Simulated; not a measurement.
Computed results, one entry a study.

```
2H-WSSe bilayer (AA) in a perpendicular field
1.0
     3.21855    0.00000    0.00000
    -1.60928    2.78735    0.00000
     0.00000    0.00000   28.09685
Se W S
2 2 2
Direct
  0.33333 0.66667 0.32032
  0.33333 0.66667 0.56359
  0.00000 0.00000 0.38151
  0.00000 0.00000 0.62475
  0.33333 0.66667 0.43636
  0.33333 0.66667 0.67968
# method: plane-wave DFT, PBE-D3(BJ), built-in PAW (and 4 further levels or steps)
# program: unnamed code
# settings of one run: cutoff 420 eV, 18×18×1 k-mesh, smearing width 0.02585 eV, 2 layers, stack 2H-WSSe bilayer (AA)
# cost: 11 runs, 25 min in all on 4 threads of Arm Neoverse N1, shared host (the runs of this entry)
# notes: The program’s warnings: xc potential rough in thin density. Semilocal functionals give gaps that are too small, and excitons are not included. The field series itself is without spin-orbit coupling.
# gap without field: 1.09 eV
# ionisation energy, upper face: 5.77 eV
# electron affinity, upper face: 4.67 eV
# step between the vacuum levels: 1.42 eV
# equivalent conductor thickness, atoms held: 10.8 Å
# largest split over 2k that stays linear in k at 0.3 V/Å: 0.559 eV Å
```

[Logs are printed without paths, hosts, clocks, repeated set-up lines and the standing remarks that a program may print on its own settings, such as how far it seeks lower states.]

[Hosts, paths, dates, database ids (printed as entryN), source tags and the programs' standing remarks are cut or masked in the printed files.]

[Maps of the electrostatic potential energy from the program leave out the sawtooth potential of an applied field or a dipole correction, so their vacuum need not be flat; planar profiles and work functions include it.]
